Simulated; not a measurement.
Entries from a set of simulations; values are calculated unless marked as measured.

### Rutile SnO2, size series (48 atoms): cost and accuracy of settings

The cell holds 48 atoms: 16 Sn and 32 O. Cell: a = 9.474 Å, b = 9.474 Å, c = 6.372 Å, α = 90.0°, β = 90.0°, γ = 90.0°. It derives from SnO2 (rutile), repeated 2×2×2. rutile SnO2 (cell 4.737, 4.737, 3.186, 90, 90, 90), 2 x 2 x 2 conventional cells; ideal positions.

- method: Kohn-Sham DFT, PBE, PAW (set soft_2), plane waves (and 2 further levels or steps)
- program: unnamed code
- settings of one run: cutoff 420 eV, 1×1×2 k-mesh, fixed occupations
- cost: 5 runs, 2.8 min in all on 4 threads of Arm Neoverse N1, shared host (the runs of this entry)
- notes: The geometry was built by rule and isn’t relaxed at this level: its force components are 0.11 eV/Å r.m.s.
- free energy per atom: -2386.3001 eV/atom
- density: 7.001 g/cm³
- pressure: 10.96 GPa
- r.m.s. force component: 0.1124 eV/Å
- spacing of highest filled and lowest empty level: 1.279 eV
- wall time of the 5 DFT runs: 2.8 min

No finished run tests a higher cutoff or a denser k-mesh on its own, so convergence there is open. Of the numerical variants, Γ point alone (55 %) lies over 1 %. Among the changes of functional, dispersion, potentials or spin set against this reference, functional BLYP moves the forces most, by 33 meV/Å r.m.s. (30 %).

[Hosts, paths, dates, database ids (printed as entryN), source tags and the programs' standing remarks are cut or masked in the printed files.]
